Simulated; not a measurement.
**How many bands does the GW gap of Sb2Se3 (quintuple layer) need?**

How do accuracy and time trade against each other in G0W0 on Sb2Se3 (quintuple layer)?

Calculated with an electronic-structure code; G0W0 on PBE, plane waves, PAW; PAW set soft_1.

Most raw output is cut from this account.

## (1) The starting structure

The cell holds 5 atoms: 3 Se and 2 Sb. Cell: a = 4.063 Å, b = 4.063 Å, c = 37.000 Å, α = 90.0°, β = 90.0°, γ = 120.0°. Vacuum lies along c.

The structure was relaxed with PBE. The runs that relaxed it are not among those shown. Spin-orbit coupling is left out unless a step names it. The Coulomb interaction is cut off across the vacuum.

## (2) 103 empty bands, screening to 19.5 eV

Now the one-shot GW correction: screening in the RPA, then the self-energy of the levels asked for. This step takes PAW set soft_1 files.

Input file input.yaml:

```yaml
crystal:
  lattice:
    - [4.0634055082, 0.0, 0.0]
    - [-2.0317027541, 3.519012396, 0.0]
    - [0.0, 0.0, 37.0]
  atoms:
    - { symbol: Se, position: [0.0, 0.0, 0.5] }
    - { symbol: Sb, position: [0.3333333333, 0.6666666667, 0.5511895415] }
    - { symbol: Sb, position: [0.6666666667, 0.3333333333, 0.4488104585] }
    - { symbol: Se, position: [0.6666666667, 0.3333333333, 0.5932210228] }
    - { symbol: Se, position: [0.3333333333, 0.6666666667, 0.4067789772] }
  periodic: [true, true, false]
kpoints:
  mp_grid: { grid: [6, 6, 1] }
hamiltonian:
  xc: pbe
  pseudopotentials: { kind: paw, paw: { folder: soft_1 } }
scf:
  occupations: { method: fixed }
gw:
  n_empty_bands: 103
  ecut_chi: 19.5
  qp_bands: [v2, c2]
  qp_kpoints: band_edges
  screening: { model: contour_deformation }
```

The run is started by

```sh
> dft run input.yaml --threads 4 --pin off --max-ram 17510MiB --backend cpu --events-out ev --progress --plain --runs-dir out
```

Elapsed: 48 s, on 4 threads of Arm Neoverse V2, shared host; peak memory 1.2 GiB.

Numbers from this step:

- bands summed: 142
- plane waves in the screening matrix: 129
- q-points in the mesh: 36
- G0W0 gap on the mesh: 0.9779 eV
- k of the valence top: 0, 0.1667, 0
- k of the conduction bottom: 0, 0, 0
- starting gap on the mesh: 0.6773 eV
- Z at the valence top: 0.7268
- Z at the conduction bottom: 0.7525
- least direct G0W0 gap on the computed points: 1.208 eV

The gap on the mesh goes from 0.68 eV to 0.98 eV, a correction of +0.30 eV. Between the two edge states, bare exchange in place of the xc potential would open the gap by 4.31 eV, and correlation takes back 4.01 eV.

## (3) 292 empty bands, screening to 39 eV

Another rung: the empty bands reach about as high as the screening cutoff, so the two stay in balance.

Edit input.yaml of step 2 so:

```diff
@@ -20,4 +20,4 @@
 gw:
-  n_empty_bands: 103
-  ecut_chi: 19.5
+  n_empty_bands: 292
+  ecut_chi: 39.0
   qp_bands: [v2, c2]
```

Run time: 2 min. Hardware: 4 threads; peak memory 2.5 GiB; 7.9 min of CPU time.

Numbers from this step:

- bands summed: 331
- plane waves in the screening matrix: 277
- q-points in the mesh: 36
- G0W0 gap on the mesh: 0.9991 eV
- k of the valence top: 0, 0.1667, 0
- k of the conduction bottom: 0, 0, 0
- starting gap on the mesh: 0.6773 eV
- Z at the valence top: 0.7175
- Z at the conduction bottom: 0.7452
- least direct G0W0 gap on the computed points: 1.218 eV

Against the run with 6×6×1 mesh, 103 empty bands, screening to 19.5 eV, PAW set soft_1 files, the gap moves by +0.02 eV.

## (4) 629 empty bands, screening to 65 eV

Edit input.yaml of step 3 so:

```diff
@@ -19,5 +19,6 @@
   occupations: { method: fixed }
+  convergence: { dr2_threshold: 1.0e-10 }
 gw:
-  n_empty_bands: 292
-  ecut_chi: 39.0
+  n_empty_bands: 629
+  ecut_chi: 65.0
   qp_bands: [v2, c2]
```

Elapsed: 8.7 min, on 4 threads; peak memory 5.5 GiB; 34 min of CPU time.

Numbers from this step:

```yaml
bands_summed: 668
plane_waves_in_the_screening_matrix: 655
g0w0_gap_on_the_mesh: 1.079 eV
k_of_the_valence_top: 0, 0.1667, 0
k_of_the_conduction_bottom: 0, 0, 0
starting_gap_on_the_mesh: 0.6774 eV
least_direct_g0w0_gap_on_the_computed_points: 1.271 eV
```

Against the run with 6×6×1 mesh, 292 empty bands, screening to 39 eV, PAW set soft_1 files, the gap moves by +0.08 eV.

## (5) Changing the k mesh: 3×3×1 mesh, 292 empty bands, screening to 39 eV, PAW set soft_1 files

A second mesh at equal bands and cutoff isolates the sampling error. Bands and cutoff differ from the step before, so it is read against an earlier run that matches them.

Edit input.yaml of step 4 so:

```diff
@@ -13,3 +13,3 @@
 kpoints:
-  mp_grid: { grid: [6, 6, 1] }
+  mp_grid: { grid: [3, 3, 1] }
 hamiltonian:
@@ -19,6 +19,5 @@
   occupations: { method: fixed }
-  convergence: { dr2_threshold: 1.0e-10 }
 gw:
-  n_empty_bands: 629
-  ecut_chi: 65.0
+  n_empty_bands: 292
+  ecut_chi: 39.0
   qp_bands: [v2, c2]
```

Elapsed: 29 s, on 4 threads; peak memory 1.8 GiB; 1.8 min of CPU time.

Numbers from this step:

```yaml
bands_summed: 331
plane_waves_in_the_screening_matrix: 277
g0w0_gap_on_the_mesh: 0.7329 eV
k_of_the_valence_top: 0, 0.3333, 0
k_of_the_conduction_bottom: 0, 0, 0
starting_gap_on_the_mesh: 0.7853 eV
least_direct_g0w0_gap_on_the_computed_points: 0.8296 eV
```

Against the run with 6×6×1 mesh, 292 empty bands, screening to 39 eV, PAW set soft_1 files, the gap moves by −0.27 eV, while the start moved by +0.11 eV. A band edge is found at another k point on this mesh.

## (6) Side by side

Times are wall times on 4 threads of Arm Neoverse V2, shared host, good to a factor of about two.

| mesh | files | frequency | bands summed | cutoff (eV) | start (eV) | G0W0 (eV) | time | host memory (GiB) |
| --- | --- | --- | --- | --- | --- | --- | --- | --- |
| 6×6×1 | PAW set soft_1 | contour deformation | 142 | 19.5 | 0.677 | 0.978 | 48 s | 1.2 |
| 6×6×1 | PAW set soft_1 | contour deformation | 331 | 39 | 0.677 | 0.999 | 2 min | 2.5 |
| 6×6×1 | PAW set soft_1 | contour deformation | 668 | 65 | 0.677 | 1.079 | 8.7 min | 5.5 |
| 3×3×1 | PAW set soft_1 | contour deformation | 331 | 39 | 0.785 | 0.733 | 29 s | 1.8 |

The parts of the quasiparticle energy at the two band edges (eV; QP = start + Σx + Σc − Vxc):

| run | edge | start | Σx | Σc | Vxc | Z | QP |
| --- | --- | --- | --- | --- | --- | --- | --- |
| 142 bands | valence top | -5.63 | -16.14 | 1.51 | -15.02 | 0.73 | -5.24 |
| 142 bands | conduction bottom | -4.95 | -9.58 | -2.50 | -12.77 | 0.75 | -4.26 |
| 331 bands | valence top | -5.63 | -16.14 | 1.23 | -15.02 | 0.72 | -5.52 |
| 331 bands | conduction bottom | -4.95 | -9.58 | -2.76 | -12.77 | 0.75 | -4.52 |
| 668 bands | valence top | -5.63 | -16.14 | 0.97 | -15.02 | 0.71 | -5.77 |
| 668 bands | conduction bottom | -4.95 | -9.58 | -2.94 | -12.77 | 0.74 | -4.69 |

## (7) Results

| Property | Result |
| --- | --- |
| 142 bands, 19.5 eV | 0.978 eV |
| 331 bands, 39 eV | 0.999 eV |
| 668 bands, 65 eV | 1.079 eV |
| estimated limit in bands and cutoff | 1.16 eV |
| mesh and start | 6×6×1, PBE |

**Reading.** A line in one over the bands through the two highest rungs gives 1.16 eV, +0.08 eV from the top rung; the pair below gives 1.02 eV, so the estimate is still climbing. The rungs stand 0.18 eV (142 bands), 0.16 eV (331 bands) and 0.08 eV (668 bands) from it. From 142 to 668 bands the gap moves by +0.10 eV while the time grows 11-fold. Σc changes by −0.53 eV at the valence top and −0.43 eV at the conduction bottom, so the levels themselves move more than the gap between them. On the 3×3×1 mesh in place of 6×6×1 the gap differs by −0.27 eV, of which +0.11 eV is already in the start. The 6×6×1 mesh misses a band edge: over a band path and its finer mesh (run apart) the PBE gap is 0.55 eV, so the G0W0 gap over the zone may lie about 0.12 eV below its value on the mesh. The mesh in the plane is coarse for a sheet; gap and any exciton binding can still move on denser ones. The many-body steps are scalar-relativistic: spin-orbit coupling is not in them.

[Paths, hosts, dates, memory and timing lines, banners, echoed tables and standing remarks are left out of the program output.]

[Logs are printed without paths, hosts, clocks, repeated set-up lines and the standing remarks that a program may print on its own settings, such as how far it seeks lower states.]

[Runs of the session that timed out or met a known fault of the program may be left out.]

[Cells called generated may have been cut or substituted from an entry of the Crystallography Open Database or the Materials Project.]

[Hosts, paths, dates, database ids (printed as entryN), source tags and the programs' standing remarks are cut or masked in the printed files.]
